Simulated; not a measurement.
# The valence band of Na3Ca3InP4 as photoemission sees it

What would valence photoemission of Na3Ca3InP4 look like, and what sets its shape? Spin–orbit coupling is left out of the bands throughout.

Main program and level: unnamed code; DFT, PBE, plane-wave PAW, default files, scalar-relativistic, in the first sound run; inputs show where later runs differ.

## Step 1: Starting point

The structure is hexagonal, space group P6_3mc (No. 186). The conventional cell has a = 9.358 Å, b = 9.358 Å, c = 7.148 Å, α = 90.00°, β = 90.00°, γ = 120.00°. Nearest to In lie 4 P at 2.54 to 2.57 Å and 3 Ca at 3.26 Å. Nearest to Ca lie 6 P at 2.94 to 3.57 Å and 2 In at 3.26 to 3.52 Å and 2 Na at 3.33 Å. Nearest to P lie 1 In at 2.57 Å and 6 Ca at 2.94 to 3.57 Å and 3 Na at 3.12 Å. Nearest to P lie 1 In at 2.54 Å and 3 Na at 2.81 to 2.96 Å and 4 Ca at 3.00 to 3.31 Å. Nearest to Na lie 4 P at 2.81 to 3.12 Å. Farther neighbours are not listed.

## Step 2: The base run

The base run gives the projected DOS, from which the spectra are built. The DOS is taken on a denser mesh than the density.

input.yaml

```yaml
crystal:
  lattice:
    - [9.358, 0.0, 0.0]
    - [-4.679, 8.1042657286, 0.0]
    - [0.0, 0.0, 7.1477]
  atoms:
    - { symbol: In, position: [0.6666666667, 0.3333333333, 0.86022] }
    - { symbol: In, position: [0.3333333333, 0.6666666667, 0.36022] }
    - { symbol: Ca, position: [0.47302, 0.94604, 0.7375] }
    - { symbol: Ca, position: [0.94604, 0.47302, 0.2375] }
    - { symbol: Ca, position: [0.47302, 0.52698, 0.7375] }
    - { symbol: Ca, position: [0.52698, 0.05396, 0.2375] }
    - { symbol: Ca, position: [0.05396, 0.52698, 0.7375] }
    - { symbol: Ca, position: [0.52698, 0.47302, 0.2375] }
    - { symbol: P, position: [0.6666666667, 0.3333333333, 0.5] }
    - { symbol: P, position: [0.3333333333, 0.6666666667, 0.0] }
    - { symbol: P, position: [0.81532, 0.63064, 0.9745] }
    - { symbol: P, position: [0.63064, 0.81532, 0.4745] }
    - { symbol: P, position: [0.81532, 0.18468, 0.9745] }
    - { symbol: P, position: [0.18468, 0.36936, 0.4745] }
    - { symbol: P, position: [0.36936, 0.18468, 0.9745] }
    - { symbol: P, position: [0.18468, 0.81532, 0.4745] }
    - { symbol: Na, position: [0.8563, 0.7126, 0.5708] }
    - { symbol: Na, position: [0.7126, 0.8563, 0.0708] }
    - { symbol: Na, position: [0.8563, 0.1437, 0.5708] }
    - { symbol: Na, position: [0.1437, 0.2874, 0.0708] }
    - { symbol: Na, position: [0.2874, 0.1437, 0.5708] }
    - { symbol: Na, position: [0.1437, 0.8563, 0.0708] }
kpoints:
  mp_grid: { grid: [3, 3, 4] }
  band_path:
    path:
      - [[0.0, 0.0, 0.0], [0.5, 0.0, 0.0], [0.333333, 0.333333, 0.0], [0.0, 0.0, 0.0], [0.0, 0.0, 0.5], [0.5, 0.0, 0.5], [0.333333, 0.333333, 0.5], [0.0, 0.0, 0.5]]
      - [[0.5, 0.0, 0.5], [0.5, 0.0, 0.0]]
      - [[0.333333, 0.333333, 0.5], [0.333333, 0.333333, 0.0]]
    npoints: 6
scf:
  occupations: { method: fermi_dirac, width: 0.02 }
  n_extra_bands: 40
hamiltonian:
  xc: pbe
  pseudopotentials: { kind: paw }
output:
  forces: true
  stress: true
  dos:
    projected:
      site_lists:
        In1: [0, 1]
        Ca3: [2, 3, 4, 5, 6, 7]
        P9: [8, 9]
        P11: [10, 11, 12, 13, 14, 15]
        Na17: [16, 17, 18, 19, 20, 21]
    de: 0.05
    e_range: [-36, 12]
    nscf_kmesh: { grid: [6, 6, 6] }
  fatbands: true
```

Started as:

```sh
> dft run input.yaml --threads 4 --pin off --max-ram 8192MiB --backend cpu --events-out ev --progress --plain --runs-dir out
```

Numbers of over 12 decimals in the logs are rounded to 6 here.

Log:

```text
scf.n_extra_bands = 40 over 90 filled bands (N_el = 180.0): the run solves 130 bands
Engine: dft, aarch64-unknown-linux-gnu
Pseudopotentials: kind: paw
Pseudopotential: In, paw, valence charge 13, recommended cutoff 420 eV (normal), In.paw
Pseudopotential: Ca, paw, valence charge 10, recommended cutoff 420 eV (normal), Ca.paw
Pseudopotential: P, paw, valence charge 5, recommended cutoff 420 eV (normal), P.paw
Pseudopotential: Na, paw, valence charge 9, recommended cutoff 420 eV (normal), Na.paw
Functional definition: PBE
  parameter kappa = 0.804
  parameter beta = 0.066725
  exchange = pbe_x(kappa = kappa, mu = beta*pi^2/3)
  correlation = pbe_c(beta = beta)
Crystal: 22 atoms, lattice volume = 542.080 Å³
Basis set: ecut = 420 eV, 10607 PW (Γ), exchange–correlation on 128×128×96 points (8 copies of the dense FFT grid, shifted against one another)
Bands: 130, of which v1, the nominal top of the filled ones, is band 90 counted from 1 (89 counted from 0)
Symmetry: 12 space group operations
Space group: P63mc (ITA 186), of the structure as read, at distance tolerance 8.2e-5 Å
k-points: 9 of 36 (time reversal used)
Non-local potential: In, projectors of the file, l = 0: 2, l = 1: 2, l = 2: 2, l = 3: 2
Non-local potential: Ca, projectors of the file, l = 0: 3, l = 1: 2, l = 2: 2
Non-local potential: P, projectors of the file, l = 0: 2, l = 1: 2, l = 2: 2
Non-local potential: Na, projectors of the file, l = 0: 3, l = 1: 2, l = 2: 1
PAW form: soft (Blöchl's): semilocal exchange-correlation on the pseudo side does not see the compensation charge
PAW one-centre angular grid: In, 590 points (default); XC on 64 Gauss nodes
PAW one-centre angular grid: Ca, 110 points (default); XC on 64 Gauss nodes
PAW one-centre angular grid: P, 110 points (default); XC on 64 Gauss nodes
PAW one-centre angular grid: Na, 110 points (default); XC on 64 Gauss nodes
Initial density: superposition of atomic densities (neutral atoms: chi_scale 0, normalization atom), corrected by the library's trained network
Initial wavefunctions: pseudopotential atomic-orbital guess
Functional: x = pbe(κ = 0.804, μ = 0.219515), c = pbe(β = 0.066725)
SCF iter   1: F=—  HF=-37077.368235 eV  |F-HF|=—  |Δ(HF+E_count)|=         —  Δρ=1.21e-3  dr2=1.99e-2  ethr=1.77e-3  ⟨swp⟩=10.2  Hψ=6933  notcnv=0  defer=149
preconditioner: auto → Resta (q_TF=auto, 2.270 Å⁻¹)  ε∞=3.2  [insulator: Δε(μ)=1.091 eV  Ē_g=9.928 eV  σ=0.020 eV  W_gap=1.00  n_scr=118 (ndim 8)  ℏωp=14.6 eV  f_vac=0.059  D(μ)=0.00/eV (n_scr^D=0)  ε∞_Penn≈3.2]
SCF iter   2: F=—  HF=-37077.368440 eV  |F-HF|=—  |Δ(HF+E_count)|=   2.04e-4  Δρ=5.67e-4  dr2=2.85e-3  ethr=1.10e-5  ⟨swp⟩=3.0  Hψ=1701  notcnv=0  defer=289
SCF iter   3: F=—  HF=-37077.369066 eV  |F-HF|=—  |Δ(HF+E_count)|=   6.27e-4  Δρ=2.93e-4  dr2=6.88e-4  ethr=1.58e-6  ⟨swp⟩=2.0  Hψ=1124  notcnv=0  defer=289
SCF iter   4: F=—  HF=-37077.369715 eV  |F-HF|=—  |Δ(HF+E_count)|=   6.49e-4  Δρ=7.70e-5  dr2=8.43e-5  ethr=3.82e-7  ⟨swp⟩=2.0  Hψ=1215  notcnv=0  defer=289
SCF iter   5: F=—  HF=-37077.370209 eV  |F-HF|=—  |Δ(HF+E_count)|=   4.94e-4  Δρ=2.81e-5  dr2=1.17e-5  ethr=4.68e-8  ⟨swp⟩=2.0  Hψ=1163  notcnv=0  defer=289
SCF iter   6: F=—  HF=-37077.370229 eV  |F-HF|=—  |Δ(HF+E_count)|=   1.99e-5  Δρ=1.12e-5  dr2=2.44e-6  ethr=6.51e-9  ⟨swp⟩=3.2  Hψ=1439  notcnv=0  defer=289
SCF iter   7: F=—  HF=-37077.370230 eV  |F-HF|=—  |Δ(HF+E_count)|=   1.10e-6  Δρ=3.91e-6  dr2=1.70e-7  ethr=1.36e-9  ⟨swp⟩=2.0  Hψ=1245  notcnv=0  defer=289
SCF iter   8: F=-37077.370230 eV  HF=-37077.370230 eV  |F-HF|=7.28e-10  |Δ(HF+E_count)|=   1.20e-7  Δρ=1.03e-6  dr2=1.01e-8  ethr=5.56e-11  ⟨swp⟩=15.2  Hψ=6958  notcnv=0
SCF 1 converged in 8 iterations: F = -37077.370230 eV  dr2 = 1.01e-8
  greatest PAW one-centre occupation: 0.999 electrons in one spin orbital (limit 2), on the Na atom at site 21 (counted from 0), in its partial waves of l = 0
NSCF: frozen V_eff on 57 k-points
NSCF: frozen V_eff on 28 k-points
SCF converged after 8 iterations
Free energy (F): -37077.370230 eV
Harris-Foulkes:  -37077.370230 eV  (|F-HF|=7.28e-10)
Internal energy: -37077.370230 eV  (E = F + TS)
E sigma→0 (E₀):  -37077.370230 eV
Fermi energy:    6.156101 eV
--- Per-component energies (eV) ---
  E_band       = -2245.612248
  E_kinetic    = 3439.853760
  E_local      = -16472.829985  (includes V_loc(G=0)·N_el)
  E_nonlocal   = 2078.308653
  E_hartree    = 6011.485602
  E_xc         = -1984.701838
  E_vxc        = -2018.974267  (∫ρ·V_xc dr)
  E_paw        = -19594.822514  (= ΣΔE_a)
  E_vpaw       = -1294.938478  (= ΣTr[D̂ρ^β])
  E_aug_tail   = -0.000141  (compensation charges beyond the density's cutoff)
  E_ewald      = -10554.663767
  E_smearing   = -0.000000  (= −TS)
  E_closure    = -0.000000  (closes the sum)
  Σ components = -37077.370230   (vs F -37077.370230, Δ=0.00e0)
--- Forces (eV/Å), atoms counted from 1 ---
  atom   1  In     0.00000000    -0.00000000     0.24540902
  atom   2  In     0.00000000     0.00000000     0.24540902
  atom   3  Ca     0.00000000    -0.14163373    -0.01582683
  atom   4  Ca    -0.12265841    -0.07081687    -0.01582683
  atom   5  Ca    -0.12265841     0.07081687    -0.01582683
  atom   6  Ca     0.00000000     0.14163373    -0.01582683
  atom   7  Ca     0.12265841     0.07081687    -0.01582683
  atom   8  Ca     0.12265841    -0.07081687    -0.01582683
  atom   9  P     -0.00000000     0.00000000    -0.40692013
  atom  10  P      0.00000000    -0.00000000    -0.40692013
  atom  11  P      0.00000000    -0.10367154     0.08645172
  atom  12  P     -0.08978219    -0.05183577     0.08645172
  atom  13  P     -0.08978219     0.05183577     0.08645172
  atom  14  P     -0.00000000     0.10367154     0.08645172
  atom  15  P      0.08978219     0.05183577     0.08645172
  atom  16  P      0.08978219    -0.05183577     0.08645172
  atom  17  Na    -0.00000000     0.20023188    -0.01679262
  atom  18  Na     0.17340589     0.10011594    -0.01679262
  atom  19  Na     0.17340589    -0.10011594    -0.01679262
  atom  20  Na     0.00000000    -0.20023188    -0.01679262
  atom  21  Na    -0.17340589    -0.10011594    -0.01679262
  atom  22  Na    -0.17340589     0.10011594    -0.01679262
  max |Σ_I F_I| component: 2.86e-5 eV/Å
--- Stress (GPa, compression-positive) ---
        0.327949       0.000000       0.000000
        0.000000       0.327949       0.000000
        0.000000       0.000000       0.179536
  P = ⅓ Tr σ = 0.2785 GPa (2.785 kbar)
--- Band table (eV; the first three rows and the last of 9) ---
  k-point 0: bands = [... 86 lower, 4.7318, 5.3480, 5.3480, 5.6009, 6.7113, 7.1901, 7.1901, 7.2058, ... 36 higher]
  k-point 1: bands = [... 86 lower, 4.8049, 4.8666, 5.2509, 5.2509, 6.9536, 7.3051, 7.3952, 7.3952, ... 36 higher]
  k-point 2: bands = [... 86 lower, 5.0442, 5.0442, 5.0442, 5.0442, 7.2259, 7.2259, 7.5671, 7.5671, ... 36 higher]
  k-point 8: bands = [... 86 lower, 4.8781, 4.8781, 4.9623, 4.9623, 7.4421, 7.4421, 7.9595, 7.9595, ... 36 higher]
```

Elapsed: 3.8 min, on 4 threads of Arm Neoverse V2, shared host; peak memory 3 GiB.

This step gave:

| Property | Result |
| --- | --- |
| free energy | -37077.3702 eV |
| Fermi energy | 6.156 eV |
| symmetry operations | 12 |
| pressure | 0.2785 GPa |
| gap on the k-mesh | 1.110 eV |
| zero of energy | valence-band maximum |
| share of occupied states in no projected shell | 0.0141 of the occupied states in the window |
| gap on the path | 1.110 eV |
| least direct gap on the path | 1.110 eV |
| valence top on path | 0 eV |

The electronic bands at the labelled points (eV, zero at the valence-band maximum; v1 is the highest filled band, c1 the lowest empty one):

| point | v4 | v3 | v2 | v1 | c1 | c2 | c3 | c4 |
| --- | --- | --- | --- | --- | --- | --- | --- | --- |
| Γ | -0.87 | -0.25 | -0.25 | 0.00 | 1.11 | 1.59 | 1.59 | 1.60 |
| halfway | -0.77 | -0.72 | -0.29 | -0.12 | 1.34 | 1.71 | 1.88 | 2.11 |
| M | -0.68 | -0.59 | -0.33 | -0.33 | 1.57 | 1.98 | 2.12 | 2.31 |
| halfway | -0.73 | -0.55 | -0.44 | -0.36 | 1.67 | 1.99 | 2.05 | 2.32 |
| K | -0.77 | -0.59 | -0.45 | -0.45 | 1.88 | 1.88 | 1.98 | 2.50 |
| halfway | -0.76 | -0.68 | -0.34 | -0.16 | 1.41 | 1.74 | 1.95 | 2.24 |
| Γ | -0.87 | -0.25 | -0.25 | 0.00 | 1.11 | 1.59 | 1.59 | 1.60 |
| halfway | -0.80 | -0.73 | -0.35 | -0.35 | 1.35 | 1.70 | 1.79 | 1.79 |
| A | -0.56 | -0.56 | -0.56 | -0.56 | 1.62 | 1.62 | 1.97 | 1.97 |
| halfway | -0.63 | -0.63 | -0.59 | -0.59 | 1.72 | 1.72 | 2.19 | 2.19 |
| L | -0.68 | -0.68 | -0.64 | -0.64 | 1.77 | 1.77 | 2.23 | 2.23 |
| halfway | -0.70 | -0.70 | -0.64 | -0.64 | 1.81 | 1.81 | 2.29 | 2.29 |
| H | -0.72 | -0.72 | -0.64 | -0.64 | 1.84 | 1.84 | 2.36 | 2.36 |
| halfway | -0.64 | -0.64 | -0.61 | -0.61 | 1.74 | 1.74 | 2.24 | 2.24 |
| A | -0.56 | -0.56 | -0.56 | -0.56 | 1.62 | 1.62 | 1.97 | 1.97 |
| jump to L | -0.68 | -0.68 | -0.64 | -0.64 | 1.77 | 1.77 | 2.23 | 2.23 |
| halfway | -0.67 | -0.55 | -0.54 | -0.45 | 1.74 | 1.82 | 2.06 | 2.39 |
| M | -0.68 | -0.59 | -0.33 | -0.33 | 1.57 | 1.98 | 2.12 | 2.31 |
| jump to H | -0.72 | -0.72 | -0.64 | -0.64 | 1.84 | 1.84 | 2.36 | 2.36 |
| halfway | -0.68 | -0.65 | -0.50 | -0.50 | 1.95 | 1.95 | 2.13 | 2.29 |
| K | -0.77 | -0.59 | -0.45 | -0.45 | 1.88 | 1.88 | 1.98 | 2.50 |

Of the projections kept (In s, In p, Ca s, P s, P p, Na s, not projected), the largest for each band there; the rest of the weight can lie on other orbitals:

| point | v4 | v3 | v2 | v1 | c1 | c2 | c3 | c4 |
| --- | --- | --- | --- | --- | --- | --- | --- | --- |
| Γ | P p 0.90 | P p 0.95 | P p 0.95 | P p 0.95 | not projected 0.40 | not projected 0.59 | not projected 0.59 | P s 0.35 |
| M | P p 0.92 | P p 0.88 | P p 0.92 | P p 0.95 | not projected 0.69 | not projected 0.45 | not projected 0.54 | not projected 0.58 |
| K | P p 0.87 | P p 0.92 | P p 0.91 | P p 0.91 | not projected 0.67 | not projected 0.67 | not projected 0.53 | not projected 0.38 |
| Γ | P p 0.90 | P p 0.95 | P p 0.95 | P p 0.95 | not projected 0.40 | not projected 0.59 | not projected 0.59 | P s 0.35 |
| A | P p 0.92 | P p 0.92 | P p 0.92 | P p 0.92 | not projected 0.45 | not projected 0.45 | not projected 0.32 | not projected 0.32 |
| L | P p 0.89 | P p 0.89 | P p 0.92 | P p 0.92 | not projected 0.51 | not projected 0.51 | not projected 0.77 | not projected 0.77 |

The DOS has structure finer than the step of the table below, so its rows give means over 1 eV, whole bins alone (the curve runs from -25.1 to 5.03 eV). Peaks (eV: height): total -23.6: 360, -21.8: 260, -14.2: 120, -8.7: 49.8; P 3p -2.8: 11.5, -1.9: 16.8, -1.1: 31.6, -0.7: 22.2; P 3s -9.7: 10.7, -8.7: 38.5; In 5p -8.7: 6.46, -2.8: 3.06, -2.4: 2.56, 3.1: 2.80; Ca 4s -2.9: 1.99, 2.6: 1.77, 3.1: 2.39, 3.5: 2.01.

* holds the states left over by the projection beside any projected weight of its own, shared among the starred shells. DOS against E, zero at the valence-band maximum; means over each step; 7 of 13 lines; values in states/eV/cell:

| E (eV) | total | P 3p | P 3s | In 5p | Ca 4s | Na 3s | In 5s |
| --- | --- | --- | --- | --- | --- | --- | --- |
| -24 | 30.2 | 0.0355 | 0.00589 | 0.00485 | 0.0101 | 0.00396 | 2.5e-4 |
| -23 | 5.76 | 0.00677 | 0.00112 | 9.2e-4 | 0.00191 | 7.5e-4 | 4.9e-5 |
| -22 | 36.0 | 0.137 | 0.0217 | 0.0763 | 0.0240 | 0.0415 | 0.00994 |
| -21 | 0 | 0 | 0 | 0 | 0 | 0 | 0 |
| -20 | 0 | 0 | 0 | 0 | 0 | 0 | 0 |
| -19 | 0 | 0 | 0 | 0 | 0 | 0 | 0 |
| -18 | 0 | 0 | 0 | 0 | 0 | 0 | 0 |
| -17 | 0 | 0 | 0 | 0 | 0 | 0 | 0 |
| -16 | 0 | 0 | 0 | 0 | 0 | 0 | 0 |
| -15 | 0 | 0 | 0 | 0 | 0 | 0 | 0 |
| -14 | 20.0 | 0.110 | 0.155 | 0.00672 | 0.00733 | 0.00525 | 7.6e-5 |
| -13 | 0 | 0 | 0 | 0 | 0 | 0 | 0 |
| -12 | 0 | 0 | 0 | 0 | 0 | 0 | 0 |
| -11 | 0 | 0 | 0 | 0 | 0 | 0 | 0 |
| -10 | 3.99 | 0.150 | 2.31 | 0.00513 | 0.450 | 0.246 | 0.800 |
| -9 | 11.5 | 0.0140 | 8.84 | 1.49 | 0.344 | 0.494 | 0.0279 |
| -8 | 0.526 | 2.9e-4 | 0.421 | 0.0736 | 0.00590 | 0.0120 | 3.3e-4 |
| -7 | 0 | 0 | 0 | 0 | 0 | 0 | 0 |
| -6 | 0 | 0 | 0 | 0 | 0 | 0 | 0 |
| -5 | 3.71 | 1.63 | 0.697 | 0.0110 | 0.0629 | 0.116 | 1.14 |
| -4 | 0.287 | 0.126 | 0.0591 | 0.00155 | 0.00759 | 0.00471 | 0.0837 |
| -3 | 8.29 | 5.10 | 0.340 | 1.30 | 0.831 | 0.476 | 0.0234 |
| -2 | 11.7 | 8.50 | 0.270 | 1.11 | 0.585 | 0.722 | 0.0166 |
| -1 | 21.3 | 18.5 | 0.161 | 0.302 | 0.404 | 0.417 | 0.0166 |
| 0 | 2.68 | 2.47 | 0.00631 | 0.0137 | 0.0134 | 0.0126 | 0.00232 |
| 1 | 0.380 | 0.0499 | 0.00764 | 0.00920 | 0.0380 | 0.0309 | 0.0499 |
| 2 | 11.2 | 0.920 | 0.449 | 0.680 | 0.804 | 1.35 | 0.446 |
| 3 | 20.2 | 1.95 | 0.832 | 1.51 | 1.53 | 1.51 | 0.521 |
| 4 | 22.1 | 1.71 | 0.514 | 0.726 | 1.37 | 1.15 | 0.251 |

Sums over each group's atoms; a table of it gives point samples, which can step over narrow peaks. The DOS of the group by E, zero at the valence-band maximum; 7 of 12 lines; values in states/eV:

| E (eV) | P11: P 3p | P11: P 3s | P9: P 3p | In1: In 5p | P9: P 3s | Ca3: Ca 4s | Na17: Na 3s |
| --- | --- | --- | --- | --- | --- | --- | --- |
| -23 | 0 | 0 | 0 | 0 | 0 | 0 | 0 |
| -22 | 0.0405 | 0.00597 | 0.0209 | 0.0343 | 0.00378 | 0.0108 | 0.0187 |
| -21 | 0 | 0 | 0 | 0 | 0 | 0 | 0 |
| -20 | 0 | 0 | 0 | 0 | 0 | 0 | 0 |
| -19 | 0 | 0 | 0 | 0 | 0 | 0 | 0 |
| -18 | 0 | 0 | 0 | 0 | 0 | 0 | 0 |
| -17 | 0 | 0 | 0 | 0 | 0 | 0 | 0 |
| -16 | 0 | 0 | 0 | 0 | 0 | 0 | 0 |
| -15 | 0 | 0 | 0 | 0 | 0 | 0 | 0 |
| -14 | 0.0803 | 9.2e-5 | 0.0266 | 2.2e-5 | 0 | 0.00976 | 0.00496 |
| -13 | 0 | 0 | 0 | 0 | 0 | 0 | 0 |
| -12 | 0 | 0 | 0 | 0 | 0 | 0 | 0 |
| -11 | 0 | 0 | 0 | 0 | 0 | 0 | 0 |
| -10 | 0.0628 | 0.796 | 0.0146 | 0.00255 | 0.384 | 0.402 | 0.214 |
| -9 | 0.00214 | 0.558 | 0.00140 | 0.208 | 0.690 | 0.0951 | 0.0807 |
| -8 | 0 | 0 | 0 | 0 | 0 | 0 | 0 |
| -7 | 0 | 0 | 0 | 0 | 0 | 0 | 0 |
| -6 | 0 | 0 | 0 | 0 | 0 | 0 | 0 |
| -5 | 0.0606 | 0.0207 | 0.0189 | 1.6e-4 | 0.00500 | 0.00124 | 0.0116 |
| -4 | 0 | 0 | 0 | 0 | 0 | 0 | 0 |
| -3 | 4.20 | 0.504 | 1.92 | 1.51 | 0.0225 | 1.35 | 0.523 |
| -2 | 3.71 | 0.108 | 1.68 | 0.418 | 0.00740 | 0.499 | 0.648 |
| -1 | 21.8 | 0.114 | 5.62 | 0.303 | 0.0417 | 0.546 | 0.405 |
| 0 | 0.106 | 6.2e-5 | 0.0347 | 1.6e-4 | 1.3e-4 | 4.7e-4 | 4.6e-4 |
| 1 | 0.00274 | 6.8e-4 | 4.2e-4 | 4.7e-4 | 2.5e-5 | 0.00189 | 0.00253 |
| 2 | 0.541 | 0.288 | 0.146 | 0.464 | 0.0747 | 0.696 | 1.33 |
| 3 | 1.23 | 0.477 | 0.224 | 1.34 | 0.113 | 0.983 | 1.23 |
| 4 | 1.000 | 0.279 | 0.327 | 0.444 | 0.0730 | 1.18 | 0.713 |

Simulated valence spectra by photon energy, shown to 13 eV, since a deeper line would dwarf them at some energies; the 100 % can be that line's tail at the edge; this run's widths, added to any smearing of the DOS itself: Gaussian 0.1 eV, Lorentzian 0.1 eV. Intensity against binding energy, zero at the valence-band maximum; values in % of the maximum within 13 eV:

| binding energy (eV) | 21.2 eV | 150 eV | 1253.6 eV | 1486.7 eV | 8047.8 eV |
| --- | --- | --- | --- | --- | --- |
| -1.0 | 0.512 | 0.514 | 0.160 | 0.144 | 0.0597 |
| -0.5 | 0.968 | 0.937 | 0.270 | 0.241 | 0.0914 |
| 0.0 | 3.70 | 3.51 | 0.915 | 0.805 | 0.249 |
| 0.5 | 46.9 | 43.6 | 10.9 | 9.48 | 2.61 |
| 1.0 | 97.3 | 87.2 | 21.3 | 18.6 | 5.52 |
| 1.5 | 40.1 | 37.6 | 10.7 | 9.56 | 4.14 |
| 2.0 | 29.0 | 27.2 | 8.15 | 7.37 | 3.64 |
| 2.5 | 29.8 | 27.1 | 9.44 | 8.78 | 5.98 |
| 3.0 | 26.7 | 24.8 | 9.27 | 8.71 | 6.52 |
| 3.5 | 1.43 | 1.45 | 0.579 | 0.545 | 0.428 |
| 4.0 | 0.843 | 1.03 | 0.525 | 0.507 | 0.568 |
| 4.5 | 10.2 | 15.8 | 9.88 | 9.87 | 15.2 |
| 5.0 | 1.26 | 1.89 | 1.16 | 1.15 | 1.68 |
| 5.5 | 0.332 | 0.520 | 0.333 | 0.323 | 0.343 |
| 6.0 | 0.211 | 0.375 | 0.268 | 0.259 | 0.226 |
| 6.5 | 0.172 | 0.359 | 0.289 | 0.279 | 0.228 |
| 7.0 | 0.170 | 0.418 | 0.372 | 0.362 | 0.300 |
| 7.5 | 0.220 | 0.623 | 0.597 | 0.587 | 0.517 |
| 8.0 | 0.493 | 1.52 | 1.51 | 1.50 | 1.42 |
| 8.5 | 12.3 | 38.3 | 38.3 | 38.3 | 38.2 |
| 9.0 | 3.67 | 11.3 | 11.4 | 11.4 | 11.4 |
| 9.5 | 1.54 | 6.30 | 6.19 | 6.24 | 7.79 |
| 10.0 | 1.97 | 7.50 | 7.34 | 7.41 | 9.38 |
| 10.5 | 0.167 | 0.710 | 0.877 | 0.854 | 0.708 |
| 11.0 | 0.0893 | 0.460 | 0.731 | 0.696 | 0.403 |
| 11.5 | - | 0.415 | 0.845 | 0.797 | 0.358 |
| 12.0 | - | 0.446 | 1.16 | 1.09 | 0.415 |
| 12.5 | - | 0.561 | 1.88 | 1.76 | 0.607 |

Maxima picked by a test of local sharpness, so broad peaks and shoulders can be missing; peaks within 0.45 eV of a curve's cut are left out. Valence peaks, by row, the first 40 of 47 rows:

| photon energy (eV) | binding energy (eV) | height (% of the maximum within 13 eV) | main shell | its share (%) |
| --- | --- | --- | --- | --- |
| 21.2 | 9.693 | 6.954 | P 3s | 55.88 |
| 21.2 | 8.643 | 32.16 | P 3s | 47.79 |
| 21.2 | 4.643 | 23.98 | P 3p | 80.57 |
| 21.2 | 2.743 | 45.34 | P 3p | 69.65 |
| 21.2 | 2.343 | 38.63 | P 3p | 69.95 |
| 21.2 | 1.793 | 55.22 | P 3p | 75.29 |
| 21.2 | 1.093 | 100 | P 3p | 73.58 |
| 150 | 23.54 | 3572 | Na 2p | 99.9 |
| 150 | 21.79 | 1449 | Ca 3p | 99.53 |
| 150 | 14.19 | 147.8 | In 4d | 97.15 |
| 150 | 9.693 | 29.37 | P 3s | 81.99 |
| 150 | 8.643 | 100 | P 3s | 95.25 |
| 150 | 4.643 | 37.23 | P 3p | 58.58 |
| 150 | 2.743 | 41.26 | P 3p | 86.39 |
| 150 | 2.343 | 34.9 | P 3p | 87.41 |
| 150 | 1.843 | 51.71 | P 3p | 90.81 |
| 150 | 1.093 | 89.71 | P 3p | 92.59 |
| 1254 | 23.54 | 366.5 | Na 2p | 99.53 |
| 1254 | 21.79 | 751.2 | Ca 3p | 99.75 |
| 1254 | 14.19 | 863.5 | In 4d | 99.68 |
| 1254 | 9.693 | 28.43 | P 3s | 77.74 |
| 1254 | 8.643 | 100 | P 3s | 87.42 |
| 1254 | 4.643 | 23.32 | P 3s | 38.44 |
| 1254 | 2.743 | 14.77 | P 3p | 56.52 |
| 1254 | 2.343 | 11.97 | P 3p | 59.65 |
| 1254 | 1.843 | 15.1 | P 3p | 72.82 |
| 1254 | 1.093 | 21.98 | P 3p | 88.48 |
| 1487 | 23.54 | 300.7 | Na 2p | 99.48 |
| 1487 | 21.79 | 682.1 | Ca 3p | 99.74 |
| 1487 | 14.19 | 807.4 | In 4d | 99.66 |
| 1487 | 9.693 | 28.79 | P 3s | 76.91 |
| 1487 | 8.643 | 100 | P 3s | 87.59 |
| 1487 | 4.643 | 23.33 | In 5s | 40.47 |
| 1487 | 2.743 | 13.8 | P 3p | 52.25 |
| 1487 | 2.343 | 11.12 | P 3p | 55.48 |
| 1487 | 1.843 | 13.6 | P 3p | 69.81 |
| 1487 | 1.093 | 19.27 | P 3p | 87.19 |
| 8048 | 23.54 | 44.4 | Na 2p | 98.54 |
| 8048 | 21.79 | 221.2 | Ca 3p | 99.41 |
| 8048 | 14.19 | 256.4 | In 4d | 99.02 |

[end of part 1 of 4]

[Logs are printed without paths, hosts, clocks, repeated set-up lines and the standing remarks that a program may print on its own settings, such as how far it seeks lower states.]

[Hosts, paths, dates, database ids (printed as entryN), source tags and the programs' standing remarks are cut or masked in the printed files.]

[Maps of the electrostatic potential energy from the program leave out the sawtooth potential of an applied field or a dipole correction, so their vacuum need not be flat; work functions include it.]

[Peak lists hold at most the 14 tallest peaks of each spectrum; further lines can be left out.]
